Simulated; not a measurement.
Entries from a set of simulations; values are calculated unless marked as measured.

### CdRu2, from a guessed structure to a relaxed one

The structure is cubic, space group Fd-3m (No. 227). Conventional cell: a = 7.247 Å, b = 7.247 Å, c = 7.247 Å, α = 90.00°, β = 90.00°, γ = 90.00°. Nearest to Cd lie 12 Ru at 3.00 Å and 4 Cd at 3.14 Å. Nearest to Ru lie 6 Ru at 2.56 Å and 6 Cd at 3.00 Å. Farther neighbours are not listed.

```xyz
6
Lattice="0.0000 3.6233 3.6233 3.6233 0.0000 3.6233 3.6233 3.6233 0.0000" Properties=species:S:1:pos:R:3 pbc="T T T"
Cd    0.0000    0.0000    0.0000
Cd    1.8117    1.8117    1.8117
Ru    4.5291    2.7175    2.7175
Ru    4.5291    4.5291    4.5291
Ru    2.7175    4.5291    2.7175
Ru    2.7175    2.7175    4.5291
```

* method: DFT, PBEsol, plane-wave PAW, files of the set soft_1, scalar-relativistic, no spin, cell and ions relaxed at zero pressure; PAW set soft_1 (and 1 further level or step)
* program: unnamed code
* settings of one run: cutoff 420 eV, 7×7×7 k-mesh, Fermi-Dirac occupations, smearing width 0.05 eV, PAW set soft 1
* cost: 2 runs, 21 s in all on 4 threads of Arm Neoverse V1, shared host (the runs of this entry)
* notes: Bands cross the Fermi level, so it is a metal or semimetal at this level. The runs have no spin, and magnetism wasn’t tested.
* space group, relaxed: Fd-3m
* conventional cell: a = 7.247, b = 7.247, c = 7.247 Å; α = 90.0°, β = 90.0°, γ = 90.0°
* volume per atom: 15.86 Å³ (guess 13.81)

CdRu2 relaxes to Fd-3m with a = 7.247, b = 7.247 and c = 7.247 Å. The guessed volume was 13 % too small.

[Logs are printed without paths, hosts, clocks, repeated set-up lines and the standing remarks that a program may print on its own settings, such as how far it seeks lower states.]

[Hosts, paths, dates, database ids (printed as entryN), source tags and the programs' standing remarks are cut or masked in the printed files.]
